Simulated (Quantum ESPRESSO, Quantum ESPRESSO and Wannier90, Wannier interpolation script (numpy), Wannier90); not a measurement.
**1T VSSe monolayer: intrinsic Hall effects**

How large a transverse current does the Berry curvature of 1T VSSe monolayer drive, and how does it follow the filling?

Method: PBE, plane waves, spinors with spin–orbit coupling; Wannier interpolation, in Quantum ESPRESSO and Wannier90.

This is a report of a sequence of runs, with most program output left out.

**1. The starting structure**

The cell holds 3 atoms: 1 V, 1 S and 1 Se. Its edges and angles: a = 3.643 Å, b = 3.643 Å, c = 16.060 Å, α = 90.0°, β = 90.0°, γ = 120.0°. own sheet built from covalent radii, 13 A of vacuum; start for a relaxation. Vacuum lies along c.

 

**2. Coarse relaxation**

The built sheet is only a guess, so atoms and in-plane cell are relaxed first, cheaply: no spin–orbit coupling and a coarse mesh. The height of the cell is held.

File relax.in:

```
&control
  calculation = 'vc-relax', prefix = 'w', outdir = './tmp', pseudo_dir = './pseudo', forc_conv_thr = 2e-03, etot_conv_thr = 1e-5, nstep = 45
/
&system
  ibrav = 0, nat = 3, ntyp = 3
  ecutwfc = 77
  occupations = 'smearing', smearing = 'fd', degauss = 0.003675
  nspin = 2
  starting_magnetization(1) = 0.231
/
&electrons
  conv_thr = 1e-09, mixing_beta = 0.4, electron_maxstep = 100
/
&ions
/
&cell
  cell_dofree = '2Dxy', press_conv_thr = 2.0
/
CELL_PARAMETERS angstrom
 3.6426600000 0.0000000000 0.0000000000
 -1.8213300000 3.1546360000 0.0000000000
 0.0000000000 0.0000000000 16.0600000000
ATOMIC_SPECIES
 V 1.0 V.upf
 S 1.0 S.upf
 Se 1.0 Se.upf
ATOMIC_POSITIONS crystal
 V 0.0000000000 0.0000000000 0.5051933200
 S 0.3333333300 0.6666666700 0.5925844300
 Se 0.6666666700 0.3333333300 0.4022222500
K_POINTS automatic
 5 5 1 0 0 0
```

The run is started by

```
$ OMP_NUM_THREADS=1 mpirun -n 4 pw.x -nk 4 -in relax.in > relax.out
```

Wall time 6.9 min (4 MPI ranks of Arm Neoverse V1, shared host); 27 min of CPU time.

Over 15 geometries the lattice constant goes from 3.643 to 3.269 Å and the thickness between the outer atoms from 3.06 to 3.04 Å; the total force ends at 0.001 eV/Å.

**3. Relaxation**

A finer mesh and a tighter force limit finish the relaxation; a new start also renews the basis for the changed cell.

File relax.in:

```
&control
  calculation = 'vc-relax', prefix = 'w', outdir = './tmp', pseudo_dir = './pseudo', forc_conv_thr = 4e-04, etot_conv_thr = 1e-5, nstep = 45
/
&system
  ibrav = 0, nat = 3, ntyp = 3
  ecutwfc = 77
  occupations = 'smearing', smearing = 'fd', degauss = 0.003675
  nspin = 2
  starting_magnetization(1) = 0.231
/
&electrons
  conv_thr = 1e-09, mixing_beta = 0.4, electron_maxstep = 100
/
&ions
/
&cell
  cell_dofree = '2Dxy', press_conv_thr = 0.5
/
CELL_PARAMETERS angstrom
 3.2691894936 0.0000000000 0.0000000000
 -1.6345947468 2.8312011512 0.0000000000
 0.0000000000 0.0000000000 16.0600000000
ATOMIC_SPECIES
 V 1.0 V.upf
 S 1.0 S.upf
 Se 1.0 Se.upf
ATOMIC_POSITIONS crystal
 V 0.0000000000 0.0000000000 0.5052443881
 S 0.3333333333 0.6666666667 0.5921089551
 Se 0.6666666667 0.3333333333 0.4026466568
K_POINTS automatic
 8 8 1 0 0 0
```

Elapsed: 2.3 min, on 4 MPI ranks.

Over 3 geometries the lattice constant goes from 3.269 to 3.268 Å and the thickness between the outer atoms from 3.04 to 3.04 Å; the total force ends at 0.01 eV/Å.

**4. SCF on spinors**

Without spin–orbit coupling the anomalous Hall conductivity of a collinear magnet vanishes, so the run uses two-component states. It also sets the energy scale for the windows of the Wannier step. With the coupling on, the direction of the moments lowers the symmetry and decides which components may be finite.

Starting order: parallel moments, majority spin along (0.00, 0.00, 1.00).

File scf.in:

```
&control
  calculation = 'scf', prefix = 'w', outdir = './tmp', pseudo_dir = './pseudo'
/
&system
  ibrav = 0, nat = 3, ntyp = 3
  ecutwfc = 58
  occupations = 'smearing', smearing = 'fd', degauss = 0.003675
  nbnd = 49
  noncolin = .true., lspinorb = .true.
  starting_magnetization(1) = 0.231, angle1(1) = 0.0000, angle2(1) = 0.0000
/
&electrons
  conv_thr = 1e-09, mixing_beta = 0.4, mixing_mode = 'local-TF', electron_maxstep = 100
/
CELL_PARAMETERS angstrom
 3.26799452 0.00000000 0.00000000
 -1.63399726 2.83016627 0.00000000
 0.00000000 0.00000000 16.06000000
ATOMIC_SPECIES
 V 1.0 V.upf
 S 1.0 S.upf
 Se 1.0 Se.upf
ATOMIC_POSITIONS crystal
 V 0.00000000 0.00000000 0.50511847
 S 0.33333333 0.66666667 0.59208867
 Se 0.66666667 0.33333333 0.40279286
K_POINTS automatic
 7 7 1 0 0 0
```

The run is started by

```
$ OMP_NUM_THREADS=1 mpirun -n 4 pw.x -nk 4 -in scf.in > scf.out
```

It took 82 s on 4 MPI ranks.

This step gave:

```yaml
fermi_energy: 0.589 eV
magnetization: 0, 0, 0.73 μB
absolute_magnetization: 0.99 μB
```

Spin moment in the sphere by atom:

| atom | x (μB) | y (μB) | z (μB) | size |
| --- | --- | --- | --- | --- |
| V1 | 0.000 | 0.000 | 0.684 | 0.684 |
| S2 | 0.000 | 0.000 | -0.021 | 0.021 |
| Se3 | 0.000 | 0.000 | -0.060 | 0.060 |

The largest moment ends at 0.68 μB, far under the largest typed one.

**5. Reference path**

A path that lies mostly off the mesh serves as the test of the interpolation.

File bands.in:

```
&control
  calculation = 'bands', prefix = 'w', outdir = './tmp', pseudo_dir = './pseudo', verbosity = 'low'
/
&system
  ibrav = 0, nat = 3, ntyp = 3
  ecutwfc = 58
  occupations = 'smearing', smearing = 'fd', degauss = 0.003675
  nbnd = 49
  noncolin = .true., lspinorb = .true.
  starting_magnetization(1) = 0.231, angle1(1) = 0.0000, angle2(1) = 0.0000
/
&electrons
  conv_thr = 1e-09, mixing_beta = 0.4, mixing_mode = 'local-TF', electron_maxstep = 100, diago_full_acc = .true.
/
CELL_PARAMETERS angstrom
 3.26799452 0.00000000 0.00000000
 -1.63399726 2.83016627 0.00000000
 0.00000000 0.00000000 16.06000000
ATOMIC_SPECIES
 V 1.0 V.upf
 S 1.0 S.upf
 Se 1.0 Se.upf
ATOMIC_POSITIONS crystal
 V 0.00000000 0.00000000 0.50511847
 S 0.33333333 0.66666667 0.59208867
 Se 0.66666667 0.33333333 0.40279286
K_POINTS crystal_b
4
 0.00000000 0.00000000 0.00000000 10
 0.50000000 0.00000000 0.00000000 10
 0.33333333 0.33333333 0.00000000 10
 0.00000000 0.00000000 0.00000000 10
```

The run is started by

```
$ OMP_NUM_THREADS=1 mpirun -n 4 pw.x -nk 4 -in bands.in > bands.out
```

Elapsed: 2.1 min, on 4 MPI ranks; 8.5 min of CPU time.

**6. Non-self-consistent run**

This interface needs every point of a uniform mesh, without symmetry, and many empty states for the outer window.

File nscf.in:

```
&control
  calculation = 'nscf', prefix = 'w', outdir = './tmp', pseudo_dir = './pseudo', verbosity = 'low'
/
&system
  ibrav = 0, nat = 3, ntyp = 3
  ecutwfc = 58
  occupations = 'smearing', smearing = 'fd', degauss = 0.003675
  nbnd = 112
  noncolin = .true., lspinorb = .true.
  starting_magnetization(1) = 0.231, angle1(1) = 0.0000, angle2(1) = 0.0000
  nosym = .true., noinv = .true.
/
&electrons
  conv_thr = 1e-09, mixing_beta = 0.4, mixing_mode = 'local-TF', electron_maxstep = 100, diago_full_acc = .true.
/
CELL_PARAMETERS angstrom
 3.26799452 0.00000000 0.00000000
 -1.63399726 2.83016627 0.00000000
 0.00000000 0.00000000 16.06000000
ATOMIC_SPECIES
 V 1.0 V.upf
 S 1.0 S.upf
 Se 1.0 Se.upf
ATOMIC_POSITIONS crystal
 V 0.00000000 0.00000000 0.50511847
 S 0.33333333 0.66666667 0.59208867
 Se 0.66666667 0.33333333 0.40279286
K_POINTS crystal
25
 0.0000000000 0.0000000000 0.0000000000 0.04000000
 0.0000000000 0.2000000000 0.0000000000 0.04000000
 0.0000000000 0.4000000000 0.0000000000 0.04000000
 ... (the rest of the uniform mesh)
```

The run is started by

```
$ OMP_NUM_THREADS=1 mpirun -n 4 pw.x -nk 4 -in nscf.in > nscf.out
```

Wall time 5.4 min (4 MPI ranks).

**7. The interface to Wannier90**

Overlaps between neighbouring points give spreads and the position operator; the spin matrices serve the spin current.

File pw2wan.in:

```
&inputpp
  outdir = './tmp', prefix = 'w', seedname = 'w'
  write_mmn = .true., write_amn = .true., write_spn = .true., spn_formatted = .true.
/
```

The run is started by

```
$ OMP_NUM_THREADS=1 mpirun -n 4 pw2wannier90.x -in pw2wan.in > pw2wannier90.out
```

Elapsed: 34 s, on 4 MPI ranks; 2.2 min of CPU time.

**8. Wannier90**

The subspace is chosen for smoothness across the zone with the frozen states kept; with no localisation steps the functions are the projections of the trial orbitals on that subspace.

File w.win:

```
num_wann = 28
num_bands = 94
exclude_bands = 1-18
dis_win_max = 22.7
dis_froz_max = 3.59
dis_num_iter = 100
dis_conv_tol = 1e-7
dis_mix_ratio = 0.8
num_iter = 0
conv_tol = 1e-6
conv_window = 4
num_print_cycles = 50
guiding_centres = true
spinors = true
spn_formatted = true
write_u_matrices = true
begin projections
f=0.000000,0.000000,0.505118:s;d
f=0.333333,0.666667,0.592089:s;p
f=0.666667,0.333333,0.402793:s;p
end projections
begin unit_cell_cart
ang
 3.26799452 0.00000000 0.00000000
 -1.63399726 2.83016627 0.00000000
 0.00000000 0.00000000 16.06000000
end unit_cell_cart
begin atoms_frac
V 0.00000000 0.00000000 0.50511847
S 0.33333333 0.66666667 0.59208867
Se 0.66666667 0.33333333 0.40279286
end atoms_frac
mp_grid = 5 5 1
begin kpoints
 0.0000000000 0.0000000000 0.0000000000
 0.0000000000 0.2000000000 0.0000000000
 0.0000000000 0.4000000000 0.0000000000
 ... (the rest of the uniform mesh)
end kpoints
```

The run is started by

```
$ OMP_NUM_THREADS=1 mpirun -n 4 wannier90.x w > wannier90.out
```

Wannier90's subspace iteration was stopped at its cap, which is common practice; the check of the interpolation is the first test of the model.

This step gave:

```yaml
gauge_invariant_spread: 26.76 Å²
diagonal_spread: 0.04003 Å²
off_diagonal_spread: 11.59 Å²
total_spread: 38.39 Å²
```

**9. Check of the interpolation**

Before any sum the model is held against the path.

File w.win:

```
(the same file with)
geninterp = true
```

The run is started by

```
$ OMP_NUM_THREADS=1 postw90.x w > geninterp.out
```

Wannier model against the run's bands. The electronic bands at the labelled points (eV, zero at the Fermi level; # counts the bands kept):

| point | #10 | #11 | #12 | #13 | #14 | #15 | #16 | #17 |
| --- | --- | --- | --- | --- | --- | --- | --- | --- |
| Γ | -0.47 | -0.09 | 0.37 | 0.38 | 0.60 | 0.65 | 0.68 | 0.84 |
| halfway | -1.59 | -1.16 | -0.85 | -0.60 | 0.12 | 0.72 | 0.92 | 1.41 |
| M | -2.35 | -1.03 | -0.99 | -0.95 | -0.28 | 0.50 | 0.94 | 1.37 |
| halfway | -2.55 | -2.42 | -2.37 | -0.08 | 0.56 | 0.61 | 0.81 | 1.44 |
| K | -2.81 | -2.73 | -2.71 | 0.42 | 0.54 | 0.60 | 1.30 | 1.33 |
| halfway | -1.98 | -1.52 | -1.42 | -0.25 | 0.47 | 0.53 | 0.99 | 1.10 |
| Γ | -0.47 | -0.09 | 0.37 | 0.38 | 0.60 | 0.65 | 0.68 | 0.84 |

The same for DFT:

| point | #10 | #11 | #12 | #13 | #14 | #15 | #16 | #17 |
| --- | --- | --- | --- | --- | --- | --- | --- | --- |
| Γ | -0.47 | -0.09 | 0.37 | 0.38 | 0.60 | 0.65 | 0.68 | 0.84 |
| M | -2.36 | -1.05 | -1.03 | -0.96 | -0.29 | 0.51 | 0.97 | 1.39 |
| K | -2.82 | -2.71 | -2.70 | 0.43 | 0.54 | 0.58 | 1.30 | 1.31 |
| Γ | -0.47 | -0.09 | 0.37 | 0.38 | 0.60 | 0.65 | 0.68 | 0.84 |

This step gave:

```
miss along the path near the Fermi energy, r.m.s.  : 0.0088 eV
miss along the path near the Fermi energy, largest : 0.0357 eV
```

**10. Interpolation on dense meshes**

The Berry curvature peaks sharply where spin–orbit coupling splits states near the Fermi energy, so the sum is repeated on finer meshes, and a temperature smooths the occupation step.

A script takes Wannier90's subspace and gauge as they are, with no iterations of its own, and reads the exact spin matrices. Pairs of states closer than 0.02 eV are damped in the spin and orbital sums (the key broadening serves the optics alone). Meshes are rounded to multiples of the Wannier mesh, and the results are averaged over the point group, which imposes its zeros and equalities. The cell holds 16.1 Å along the normal, vacuum included. Logs give S/cm of that cell; tables and results give the sheet's conductance, and components with a current or field along the normal have no meaning. The axis is that of the majority spin, which the programs print as a positive magnetization.

File berry.in:

```
seed = w
model = wannier90
reduce_mesh = true
fermi_energy = 0.58897
temperature = 100
threads = 4
electrons = 17
moments = -0.000 -0.000 0.684  -0.000 0.000 -0.021  -0.000 0.000 -0.060
meshes = 60 60 1  125 125 1  185 185 1
outer_window = -14.07 22.7
frozen_window = -14.07 3.59
broadening = 0.1
plane = -0.5 -0.5 -0.0  1 0 0  0 1 0
plane_points = 61
node_window = 0.2
node_mesh = 14
filled_bands = 17
```

The run is started by

```
$ python berry.py berry.in
```

Wall time 10 s (4 threads); peak memory 0.19 GiB.

Counting electrons on the dense mesh moves the Fermi energy by +55 meV from the typed one; the mesh and smearing of the self-consistent run and the miss of the model all enter. All sums of the script use the moved value.

The model follows the run's bands within 1.5 eV of the Fermi energy to 8.8 meV r.m.s. and 36 meV at worst, inside the 50 and 400 meV that were set as limits.

On the meshes from coarse to fine the Hall conductance at 100 K reads 0.228, 0.228 and 0.226 e²/h. The last step changes it by about 1 %, so at the Fermi energy the sum has settled for this model.

On the meshes from coarse to fine the spin Hall component z:xy at 100 K reads 0.072, 0.072 and 0.071 (hbar/e) e²/h. The value is small, and the last step changes it by about 0.001.

The hybrid Wannier centre by k along the second vector; 7 of 17 lines; values in fraction of the first vector:

| k along the second vector | 1 | 2 | 3 | 4 | 5 | 6 | 7 |
| --- | --- | --- | --- | --- | --- | --- | --- |
| 0.000 | 0.025 | 0.028 | 0.039 | 0.052 | 0.274 | 0.295 | 0.322 |
| 0.033 | 0.014 | 0.066 | 0.2 | 0.286 | 0.295 | 0.318 | 0.338 |
| 0.083 | 0.015 | 0.108 | 0.225 | 0.297 | 0.301 | 0.315 | 0.336 |
| 0.117 | 0.01 | 0.131 | 0.23 | 0.3 | 0.303 | 0.32 | 0.335 |
| 0.167 | 0.157 | 0.238 | 0.304 | 0.309 | 0.328 | 0.333 | 0.362 |
| 0.200 | 0.171 | 0.243 | 0.305 | 0.312 | 0.332 | 0.332 | 0.355 |
| 0.233 | 0.186 | 0.249 | 0.305 | 0.312 | 0.332 | 0.334 | 0.357 |
| 0.283 | 0.207 | 0.259 | 0.304 | 0.307 | 0.333 | 0.334 | 0.382 |
| 0.317 | 0.015 | 0.22 | 0.266 | 0.303 | 0.304 | 0.333 | 0.334 |
| 0.367 | 0.062 | 0.236 | 0.276 | 0.298 | 0.302 | 0.334 | 0.337 |
| 0.400 | 0.091 | 0.245 | 0.282 | 0.297 | 0.301 | 0.334 | 0.34 |
| 0.433 | 0.12 | 0.253 | 0.286 | 0.296 | 0.301 | 0.335 | 0.344 |
| 0.483 | 0.147 | 0.26 | 0.289 | 0.297 | 0.301 | 0.335 | 0.348 |
| 0.517 | 0.149 | 0.26 | 0.289 | 0.297 | 0.301 | 0.335 | 0.348 |
| 0.567 | 0.127 | 0.254 | 0.286 | 0.297 | 0.301 | 0.335 | 0.343 |
| 0.600 | 0.101 | 0.246 | 0.282 | 0.297 | 0.302 | 0.335 | 0.34 |
| 0.633 | 0.069 | 0.237 | 0.276 | 0.298 | 0.303 | 0.334 | 0.336 |
| 0.683 | 0.221 | 0.266 | 0.301 | 0.304 | 0.333 | 0.334 | 0.401 |
| 0.717 | 0.208 | 0.258 | 0.304 | 0.305 | 0.333 | 0.334 | 0.376 |
| 0.767 | 0.189 | 0.248 | 0.305 | 0.309 | 0.332 | 0.334 | 0.354 |
| 0.800 | 0.175 | 0.241 | 0.305 | 0.309 | 0.331 | 0.333 | 0.353 |
| 0.833 | 0.162 | 0.235 | 0.304 | 0.307 | 0.327 | 0.333 | 0.36 |
| 0.883 | 0.138 | 0.226 | 0.301 | 0.302 | 0.318 | 0.335 | 0.381 |
| 0.917 | 0.116 | 0.217 | 0.298 | 0.298 | 0.313 | 0.336 | 0.398 |
| 0.967 | 0.006 | 0.069 | 0.165 | 0.28 | 0.296 | 0.317 | 0.338 |
| 1.000 | 0.025 | 0.028 | 0.039 | 0.052 | 0.274 | 0.295 | 0.322 |

The flow of the hybrid Wannier centres of the lowest 17 bands gives Chern number 0; the Fermi energy cuts bands, so no quantised response follows.

T = 100 K, mesh [185, 185, 1]. Table of anomalous Hall conductivity, xy by shift of the Fermi energy, zero at the neutral filling:

| shift of the Fermi energy (eV) | anomalous Hall conductivity, xy (e²/h) |
| --- | --- |
| -1.50 | 0.117 |
| -1.40 | 0.031 |
| -1.35 | 0.021 |
| -1.25 | 0.005 |
| -1.20 | 0.001 |
| -1.10 | 0.507 |
| -1.00 | -0.039 |
| -0.95 | -0.039 |
| -0.85 | -0.327 |
| -0.75 | -0.058 |
| -0.70 | -0.042 |
| -0.60 | 0.179 |
| -0.55 | 0.274 |
| -0.45 | 0.209 |
| -0.35 | -0.033 |
| -0.30 | -0.175 |
| -0.20 | 0.07 |
| -0.10 | 0.23 |
| -0.05 | 0.231 |
| 0.00 | 0.226 |
| 0.05 | 0.21 |
| 0.10 | 0.184 |
| 0.20 | 0.074 |
| 0.30 | -0.09 |
| 0.35 | -0.012 |
| 0.45 | 0.161 |
| 0.55 | 2.11 |
| 0.60 | 2.56 |
| 0.70 | -0.292 |
| 0.75 | -0.301 |
| 0.85 | -0.24 |
| 0.95 | -0.134 |
| 1.00 | -0.197 |
| 1.10 | -0.326 |
| 1.20 | -0.2 |
| 1.25 | 0.39 |
| 1.35 | -0.717 |
| 1.40 | 0.276 |
| 1.50 | -0.255 |

T = 100 K, mesh [185, 185, 1]. Table of spin Hall conductivity, z:xy by shift of the Fermi energy, zero at the neutral filling:

shift of the Fermi energy (eV), spin Hall conductivity, z:xy ((hbar/e) e²/h) and a bar from the least value:
```
    -1.50      0.123 ##############
    -1.40      0.088 #############
    -1.30      0.096 #############
    -1.20      0.101 #############
    -1.10      0.035 ###########
    -1.00      0.110 ##############
    -0.90      0.115 ##############
    -0.80      0.072 ############
    -0.65      0.086 #############
    -0.55      0.053 ###########
    -0.45      0.063 ############
    -0.35      0.012 ##########
    -0.25     -0.181 ##
    -0.15      0.070 ############
    -0.05      0.075 ############
     0.00      0.071 ############
     0.05      0.061 ############
     0.15      0.015 ##########
     0.25     -0.063 #######
     0.35     -0.022 ########
     0.45     -0.018 #########
     0.55     -0.109 #####
     0.65      0.194 #################
     0.80      0.519 ##############################
     0.90     -0.004 #########
     1.00     -0.101 #####
     1.10     -0.164 ###
     1.20     -0.112 #####
     1.30     -0.234 
     1.40     -0.024 ########
     1.50     -0.128 ####
```

Sign(Ω) log10(1 + |Ω|/Å²), Ω along z of the filled states over k along [1.0, 0.0, 0.0] and k along [0.0, 1.0, 0.0].

Values, 12 rows by 16 columns, each cell a mean:
```
 0.05 -0.27 -0.29 -0.23 -0.14 -0.34 -0.30 -0.23  0.22  0.22  0.04 -0.14 -0.08 -0.04  0.14  0.25
 0.26  0.12 -0.13 -0.23 -0.41 -0.43 -0.23 -0.14  0.18  0.22  0.02 -0.12 -0.03 -0.04 -0.12  0.09
 0.16  0.28  0.08 -0.05 -0.16 -0.48 -0.31 -0.01  0.02  0.19  0.30 -0.08 -0.05 -0.03 -0.04 -0.09
 0.08  0.42  0.41  0.17  0.05  0.11  0.05  0.21 -0.03  0.29  0.47  0.29  0.02 -0.11 -0.14 -0.12
 0.27  0.33  0.39  0.49  0.22  0.07  0.50  0.55  0.09  0.22  0.50  0.38  0.31  0.23  0.13  0.16
 0.23  0.15  0.06 -0.01  0.03  0.00  0.06 -0.42 -0.22  0.08  0.09 -0.01 -0.01  0.14  0.22  0.24
-0.27 -0.25 -0.17 -0.06  0.02  0.20  0.47 -0.01 -0.47  0.31  0.42  0.12 -0.04 -0.10 -0.18 -0.26
-0.23 -0.20 -0.28 -0.33 -0.38 -0.45 -0.05  0.41  0.20  0.18  0.37 -0.05 -0.45 -0.38 -0.35 -0.32
 0.07  0.10  0.07 -0.05 -0.30 -0.45 -0.29  0.11 -0.01  0.14  0.12  0.06 -0.18 -0.40 -0.41 -0.12
 0.06  0.04  0.03  0.05  0.05 -0.34 -0.23 -0.07 -0.05  0.31  0.52  0.14 -0.03 -0.12 -0.31 -0.21
-0.17  0.08  0.04  0.03  0.10 -0.10 -0.27 -0.20  0.12  0.20  0.45  0.42  0.19  0.10 -0.15 -0.31
-0.29 -0.21 -0.02  0.07  0.11 -0.13 -0.28 -0.25  0.20  0.25  0.30  0.12  0.19  0.24  0.23 -0.09
```
Columns: k along [1.0, 0.0, 0.0] from -0.5 to 0.5; rows upwards: k along [0.0, 1.0, 0.0] from -0.5 to 0.5.

**11. A check by hand**

The log gives 54.4 S/cm for a cell 16.06 Å high. A sheet's conductance is that value times the height: 54.4 S/cm × 16.06×10⁻⁸ cm = 0.874×10⁻⁵ S. One quantum is e²/h = 3.874×10⁻⁵ S, so the sheet carries 0.226 e²/h, whatever the vacuum.

**12. Summary of results**

| Item | Value |
| --- | --- |
| state | ferromagnetic |
| anomalous Hall conductivity at 100 K, σ_xy | 0.226 e²/h |
| anomalous Nernst conductivity at 100 K | 0.034 nA/K, in doubt |
| spin Hall conductivity z:xy (spin:current,field) at 100 K | 0.071 (hbar/e) e²/h |
| Wannier functions | 28, miss along the path 8.8 meV r.m.s. near the Fermi energy |
| index from the hybrid centres | Chern number 0 |

At 100 K the intrinsic Hall conductivity of the sheet is 0.226 e²/h. The spin Hall conductivity z:xy is 0.071 (hbar/e) e²/h. Within ±1.0 eV this spin Hall component is largest in size, about 0.65, with the Fermi energy shifted by 0.75 eV, and it changes sign in that range; away from zero shift the mesh wasn't checked. The flow of the hybrid Wannier centres of the lowest 17 bands gives Chern number 0; the Fermi energy cuts bands, so no quantised response follows. In doubt: the Nernst value (not converged in the mesh; not checked against a second model). A shift of the Fermi energy by ±0.1 eV moves the largest component between 0.184 and 0.231 e²/h. The curvature on the map reaches about 142 Å². In the results only the spin Hall component with the spin along the moments is given; where spin–orbit splittings are small, it also hangs on the damping of close pairs (0.02 eV here). Only the intrinsic part is computed; wherever there are carriers, scattering adds side-jump and skew parts of either sign. The moments ended far under the typed ones, so the state and its Hall response may hang strongly on the settings.

[Logs and program files are shortened in this print: banners, set-up blocks, solver, clock and traceback lines can be left out without a mark of their own.]

[Logs are printed without paths, hosts, clocks, repeated set-up lines and the standing remarks that a program may print on its own settings, such as how far it seeks lower states.]

[Hosts, paths, dates, database ids (printed as entryN), source tags and the programs' standing remarks are cut or masked in the printed files.]

[Where a cell is said to come from a database of computed structures, the database is the Materials Project.]

[Lattice constants of own cells that a recipe calls measured were typed without a cited source.]

[This study's Quantum ESPRESSO runs used version 7.5.]
